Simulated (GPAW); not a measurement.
## O/Pb(110): converging a work function

Aim: the settings at which the work function of O/Pb(110) stops moving.

Program: GPAW 26.7.0. Level of theory: GPAW, PAW setups; slab in vacuum. Results are calculated unless marked as measured.

### Step 1. The structure

The cell holds 6 atoms: 5 Pb and 1 O. Cell: a = 4.950 Å, b = 3.500 Å, c = 21.500 Å, α = 90.0°, β = 90.0°, γ = 90.0°. Vacuum lies along c.

### Step 2. Relaxation

Forces are removed first; all later runs use this geometry. The lowest 2 atoms are held at bulk positions and keep their forces.

run.py

```python
import json
import numpy as np
from ase import Atoms
from ase.constraints import FixAtoms
from ase.optimize import BFGS
from gpaw import GPAW, PW

slab = Atoms(
    ['Pb', 'Pb', 'Pb', 'Pb', 'Pb', 'O'],
    positions=[
        [0.00000, 0.00000, 7.00000],
        [2.47500, 1.75009, 8.75009],
        [0.00000, 0.00000, 10.50018],
        [2.47500, 1.75009, 12.25027],
        [0.00000, 0.00000, 14.00036],
        [2.47500, 0.00000, 14.50036]],
    cell=[[4.95, 0.0, 0.0], [0.0, 3.50018, 0.0], [0.0, 0.0, 21.50036]],
    pbc=[True, True, False])

slab.calc = GPAW(mode=PW(500), xc='PBE', kpts={'size': (7, 9, 1), 'gamma': True},
                 occupations={'name': 'fermi-dirac', 'width': 0.1}, nbands='140%',
                 convergence={'density': 0.0001}, maxiter=200,
                 poissonsolver={'dipolelayer': 'xy'},
                 symmetry={'tolerance': 1e-3}, txt='slab.txt')
result = {}
slab.set_constraint(FixAtoms([0, 1]))
path = []
opt = BFGS(slab, maxstep=0.2)
opt.attach(lambda: path.append((slab.get_potential_energy(), slab.positions.tolist(), slab.get_forces().tolist())))
result['relaxed'] = bool(opt.run(fmax=0.05, steps=30))
result['path'] = path
energy = slab.get_potential_energy()
fermi = slab.calc.get_fermi_level()
v = slab.calc.get_electrostatic_potential().mean((0, 1)) - fermi
n = slab.calc.get_pseudo_density().mean((0, 1))
L = slab.cell[2, 2]
z = np.arange(len(v)) * L / len(v)
low, high = slab.positions[:, 2].min(), slab.positions[:, 2].max()
below, above = np.interp([low - 4.8, high + 4.8], z, v)
slopes = [np.interp(x, z, np.gradient(v, z)) for x in (low - 4.8, high + 4.8)]
eps = np.array([[slab.calc.get_eigenvalues(k, s) for k in range(len(slab.calc.get_ibz_k_points()))]
                for s in range(slab.calc.get_number_of_spins())]) - fermi
top, bottom = eps[eps < 0].max(), eps[eps > 0].min()
dipole = slab.get_dipole_moment()[2]
print(f'energy {energy:.4f} eV, Fermi level {fermi:.4f} eV, dipole {dipole:.5f} e A')
print(f'potential 4.8 A off the faces, from the Fermi level: lower {below:.4f} eV, upper {above:.4f} eV')
print(f'slope of the potential there: lower {slopes[0]:.5f}, upper {slopes[1]:.5f} eV/A')
print(f'nearest levels on the mesh: {top:.4f} and {bottom:.4f} eV')
print('magnetic moment', round(slab.get_magnetic_moment(), 3))
result.update(energy=energy, fermi=fermi, dipole=dipole, below=below, above=above, slopes=slopes, edges=[top, bottom],
              z=z.tolist(), v=v.tolist(), n=n.tolist(), positions=slab.positions.tolist(),
              forces=slab.get_forces(apply_constraint=False).tolist(), moments=slab.get_magnetic_moments().tolist())
json.dump(result, open('result.json', 'w'))
```

On the command line:

```sh
OMP_NUM_THREADS=1 OPENBLAS_NUM_THREADS=1 python run.py
```

Output:

```text
Step          Energy          fmax
BFGS:    0      -23.729349        1.670128
BFGS:    1      -23.803030        1.713695
BFGS:    2      -24.340434        1.336545
BFGS:    3      -24.599542        0.312410
BFGS:    4      -24.602334        0.298105
BFGS:    5      -24.636858        0.133354
BFGS:    6      -24.639927        0.034784
energy -24.5911 eV, Fermi level 1.0513 eV, dipole 0.02223 e A
potential 4.8 A off the faces, from the Fermi level: lower 3.8166 eV, upper 3.5816 eV
slope of the potential there: lower -0.00141, upper 0.00081 eV/A
nearest levels on the mesh: -0.0047 and 0.0110 eV
magnetic moment 0.0
```

Elapsed: 25 min, on 1 thread of Arm Neoverse V2, shared host; peak memory 0.46 GiB.

Step by step:

```
step  energy less that of the first step (eV)  largest force (eV/Å)
   1                                   0.0000                1.6701
   2                                  -0.0754                1.7137
   3                                  -0.6195                1.3365
   4                                  -0.8712                0.3124
   5                                  -0.8737                0.2981
   6                                  -0.9053                0.1334
   7                                  -0.9077                0.0348
```

The atoms that moved most (Å):

```
atom     dx     dy      dz  length
  O6  0.000  0.000  -0.483   0.483
 Pb5  0.000  0.000   0.369   0.369
 Pb4  0.000  0.000   0.247   0.247
 Pb3  0.000  0.000  -0.124   0.124
```

The relaxed structure:

```cif
data_structure
_symmetry_space_group_name_H-M 'P 1'
_symmetry_Int_Tables_number 1
_cell_length_a 4.9500
_cell_length_b 3.5002
_cell_length_c 21.5004
_cell_angle_alpha 90.000
_cell_angle_beta 90.000
_cell_angle_gamma 90.000
_cell_volume 372.51
loop_
_atom_site_label
_atom_site_type_symbol
_atom_site_fract_x
_atom_site_fract_y
_atom_site_fract_z
_atom_site_occupancy
Pb1 Pb 0.00000 0.00000 0.32558 1
Pb2 Pb 0.50000 0.50000 0.40697 1
Pb3 Pb 0.00000 0.00000 0.48259 1
Pb4 Pb 0.50000 0.50000 0.58124 1
Pb5 Pb 0.00000 0.00000 0.66833 1
O6 O 0.50000 0.00000 0.65198 1
```

Numbers from this step:

```
dipole along the normal                    : 0.02223 e·Å
levels nearest the Fermi level on the mesh : -0.004669, 0.01099 eV from the Fermi level
upper work function                        : 3.582 eV
lower work function                        : 3.817 eV
```

The electrostatic potential energy of an electron (without an applied field's), less the Fermi level, planar mean oscillates, so the rows of the table below give means over windows of 1.82 Å about each position, cut where the curve ends. Its maxima inside the range that stand out by 2 % of the span (Å: eV): 7.9: -3.19, 9.6: -4.38, 11.4: -0.615, 13.3: -2.91. Its minima: 7.0: -12.2, 8.7: -12.5, 10.4: -12.4, 12.5: -12.4, 14.2: -15.1.

Electrostatic potential energy of an electron (without an applied field's), less the Fermi level, planar mean against z; means over each step:

z (Å), electrostatic potential energy of an electron (without an applied field's), less the Fermi level, planar mean (eV) and a bar from the least value:
```
     0.91        3.8 ##############################
     2.73        3.8 ##############################
     4.55        3.7 ##############################
     6.37       -3.9 ###########
     8.19       -7.6 ###
    10.01       -8.0 ##
    11.83       -5.5 ########
    13.65       -8.6 
    15.47       -0.1 ####################
    17.29        3.5 #############################
    19.11        3.6 #############################
    20.93        3.6 #############################
```

The pseudo valence density, planar mean by z:

```
z (Å)  pseudo valence density, planar mean (e/Å³)
 0.00                                           0
 0.58                                           0
 1.15                                      1.1e-6
 1.73                                      3.7e-6
 2.30                                      1.3e-5
 2.88                                      4.8e-5
 3.46                                      1.8e-4
 4.03                                      7.0e-4
 4.61                                     0.00277
 5.18                                      0.0114
 5.76                                      0.0489
 6.33                                       0.217
 6.91                                       0.721
 7.49                                       0.369
 8.06                                       0.283
 8.64                                       0.732
 9.21                                       0.408
 9.79                                       0.340
10.37                                       0.761
10.94                                       0.294
11.52                                       0.164
12.09                                       0.418
12.67                                       0.664
13.25                                       0.284
13.82                                       0.640
14.40                                       0.963
14.97                                       0.269
15.55                                      0.0552
16.13                                      0.0115
16.70                                     0.00263
17.28                                      6.5e-4
17.85                                      1.7e-4
18.43                                      4.6e-5
19.00                                      1.3e-5
19.58                                      3.9e-6
20.16                                      1.3e-6
20.73                                           0
21.31                                           0
```

The relaxation lowered the energy of the cell by 0.908 eV (energies extrapolated to zero smearing; the optimiser's log prints free energies). The largest force left on a free atom is 0.035 eV/Å.

### Step 3. The slab's potential

With the geometry fixed, the planar mean of the potential gives the vacuum level on each side.

Changes to run.py since step 2:

```diff
@@ -3,4 +3,2 @@
 from ase import Atoms
-from ase.constraints import FixAtoms
-from ase.optimize import BFGS
 from gpaw import GPAW, PW
@@ -12,6 +10,6 @@
         [2.47500, 1.75009, 8.75009],
-        [0.00000, 0.00000, 10.50018],
-        [2.47500, 1.75009, 12.25027],
-        [0.00000, 0.00000, 14.00036],
-        [2.47500, 0.00000, 14.50036]],
+        [0.00000, 0.00000, 10.37587],
+        [2.47500, 1.75009, 12.49693],
+        [-0.00000, 0.00000, 14.36927],
+        [2.47500, 0.00000, 14.01781]],
     cell=[[4.95, 0.0, 0.0], [0.0, 3.50018, 0.0], [0.0, 0.0, 21.50036]],
@@ -21,3 +19,3 @@
                  occupations={'name': 'fermi-dirac', 'width': 0.1}, nbands='140%',
-                 convergence={'density': 0.0001}, maxiter=200,
+                 convergence={'density': 1e-05}, maxiter=200,
                  poissonsolver={'dipolelayer': 'xy'},
@@ -25,8 +23,2 @@
 result = {}
-slab.set_constraint(FixAtoms([0, 1]))
-path = []
-opt = BFGS(slab, maxstep=0.2)
-opt.attach(lambda: path.append((slab.get_potential_energy(), slab.positions.tolist(), slab.get_forces().tolist())))
-result['relaxed'] = bool(opt.run(fmax=0.05, steps=30))
-result['path'] = path
 energy = slab.get_potential_energy()
```

Output:

```text
energy -24.5911 eV, Fermi level 1.0512 eV, dipole 0.02192 e A
potential 4.8 A off the faces, from the Fermi level: lower 3.8161 eV, upper 3.5825 eV
slope of the potential there: lower -0.00139, upper 0.00079 eV/A
nearest levels on the mesh: -0.0047 and 0.0109 eV
magnetic moment 0.0
```

The job ended after 5.2 min (1 thread; peak memory 0.45 GiB).

Numbers from this step:

- dipole along the normal: 0.02192 e·Å
- levels nearest the Fermi level on the mesh: -0.004672, 0.01092 eV from the Fermi level
- upper work function: 3.583 eV
- lower work function: 3.816 eV

The electrostatic potential energy of an electron (without an applied field's), less the Fermi level, planar mean by z:

```
z (Å)  electrostatic potential energy of an electron (without an applied field's), less the Fermi level, planar mean (eV)
  0.0                                                                                                                3.70
  0.5                                                                                                                3.82
  1.0                                                                                                                3.82
  1.5                                                                                                                3.82
  2.0                                                                                                                3.82
  2.5                                                                                                                3.82
  3.0                                                                                                                3.81
  3.5                                                                                                                3.81
  4.0                                                                                                                3.79
  4.5                                                                                                                3.75
  5.0                                                                                                                3.59
  5.5                                                                                                                3.06
  6.0                                                                                                                1.21
  6.5                                                                                                               -4.95
  7.0                                                                                                               -12.2
  7.5                                                                                                               -6.21
  8.0                                                                                                               -3.58
  8.5                                                                                                               -10.2
  9.0                                                                                                               -10.4
  9.5                                                                                                               -4.44
 10.0                                                                                                               -8.56
 10.5                                                                                                               -11.7
 11.0                                                                                                               -3.58
 11.5                                                                                                              -0.688
 12.0                                                                                                               -5.54
 12.5                                                                                                               -12.3
 13.0                                                                                                               -6.06
 13.5                                                                                                               -3.43
 14.0                                                                                                               -13.5
 14.5                                                                                                               -12.2
 15.0                                                                                                               -2.51
 15.5                                                                                                                1.95
 16.0                                                                                                                3.12
 16.5                                                                                                                3.45
 17.0                                                                                                                3.54
 17.5                                                                                                                3.57
 18.0                                                                                                                3.58
 18.5                                                                                                                3.58
 19.0                                                                                                                3.58
 19.5                                                                                                                3.58
 20.0                                                                                                                3.58
 20.5                                                                                                                3.58
 21.0                                                                                                                3.58
```

The pseudo valence density, planar mean oscillates, so the rows of the table below give means over windows of 1 Å about each position, cut where the curve ends. Its maxima inside the range that stand out by 2 % of the span (Å: e/Å³): 6.9: 0.721, 8.8: 0.752, 10.4: 0.761, 12.5: 0.748, 14.2: 1.00. Its minima: 7.9: 0.257, 9.6: 0.303, 11.5: 0.164, 13.2: 0.284.

Pseudo valence density, planar mean against z; means over each step:

```
z (Å)  pseudo valence density, planar mean (e/Å³)
    3                                      8.2e-5
    4                                      8.5e-4
    5                                     0.00965
    6                                       0.123
    7                                       0.564
    8                                       0.346
    9                                       0.554
   10                                       0.506
   11                                       0.332
   12                                       0.398
   13                                       0.446
   14                                       0.751
   15                                       0.333
   16                                      0.0228
   17                                     0.00165
   18                                      1.5e-4
   19                                      1.7e-5
```

Force by atom:

```
atom  x (eV/Å)  y (eV/Å)  z (eV/Å)   size
 Pb1     0.000     0.000     0.094  0.094
 Pb2     0.000     0.000    -0.203  0.203
 Pb3     0.000     0.000     0.027  0.027
 Pb4     0.000     0.000     0.007  0.007
 Pb5     0.000     0.000     0.028  0.028
  O6     0.000     0.000     0.035  0.035
```

The potential is flat to 0.001 eV/Å where it is read, so the vacuum is wide enough.

### Step 4. Cutoff 200

The cutoff limits how sharply the smooth valence waves can vary, which tells mostly near the atoms.

Changes to run.py since step 3:

```diff
@@ -17,3 +17,3 @@
 
-slab.calc = GPAW(mode=PW(500), xc='PBE', kpts={'size': (7, 9, 1), 'gamma': True},
+slab.calc = GPAW(mode=PW(200), xc='PBE', kpts={'size': (7, 9, 1), 'gamma': True},
                  occupations={'name': 'fermi-dirac', 'width': 0.1}, nbands='140%',
```

Output:

```text
energy 2.1951 eV, Fermi level 1.0986 eV, dipole 0.01675 e A
potential 4.8 A off the faces, from the Fermi level: lower 3.8603 eV, upper 3.5973 eV
slope of the potential there: lower -0.01146, upper 0.00396 eV/A
nearest levels on the mesh: -0.0037 and 0.0093 eV
magnetic moment 0.0
```

Run time: 83 s. Hardware: 1 thread; peak memory 0.2 GiB.

The run finished. A setting was moved off its sound value on purpose, so it serves as a test and not as the result.

The fault put into the input: a cutoff under that of the base run: the energy of the cell lies 27 eV from the base value (ecut = 200).

Side by side:

```
                     quantity  this run  sound run  difference
dipole along the normal (e·Å)  0.016749   0.021921    -0.00517
     upper work function (eV)    3.5973     3.5825      0.0148
     lower work function (eV)    3.8603     3.8161      0.0442
```

One result that differs is the lower work function, 3.86 eV against 3.82 eV.

### Step 5. Cutoff 300

The cutoff limits how sharply the smooth valence waves can vary, which tells mostly near the atoms.

Changes to run.py since step 4:

```diff
@@ -17,3 +17,3 @@
 
-slab.calc = GPAW(mode=PW(200), xc='PBE', kpts={'size': (7, 9, 1), 'gamma': True},
+slab.calc = GPAW(mode=PW(300), xc='PBE', kpts={'size': (7, 9, 1), 'gamma': True},
                  occupations={'name': 'fermi-dirac', 'width': 0.1}, nbands='140%',
```

Output:

```text
energy -15.5298 eV, Fermi level 1.0640 eV, dipole 0.02147 e A
potential 4.8 A off the faces, from the Fermi level: lower 3.8213 eV, upper 3.5928 eV
slope of the potential there: lower -0.00270, upper 0.00165 eV/A
nearest levels on the mesh: -0.0051 and 0.0096 eV
magnetic moment 0.0
```

The job ended after 2.2 min (1 thread; peak memory 0.27 GiB).

The run finished. A setting was moved off its sound value on purpose, so it serves as a test and not as the result.

The fault put into the input: a cutoff under that of the base run: the energy of the cell lies 9.1 eV from the base value (ecut = 300).

The two runs compared:

```
                     quantity  this run  sound run  difference
dipole along the normal (e·Å)  0.021475   0.021921     -4.5e-4
     upper work function (eV)    3.5928     3.5825      0.0103
     lower work function (eV)    3.8213     3.8161     0.00522
```

(Continued in part 2 of 2.)

[Logs are printed without paths, hosts, clocks, repeated set-up lines and the standing remarks that a program may print on its own settings, such as how far it seeks lower states.]

[Hosts, paths, dates, database ids (printed as entryN), source tags and the programs' standing remarks are cut or masked in the printed files.]
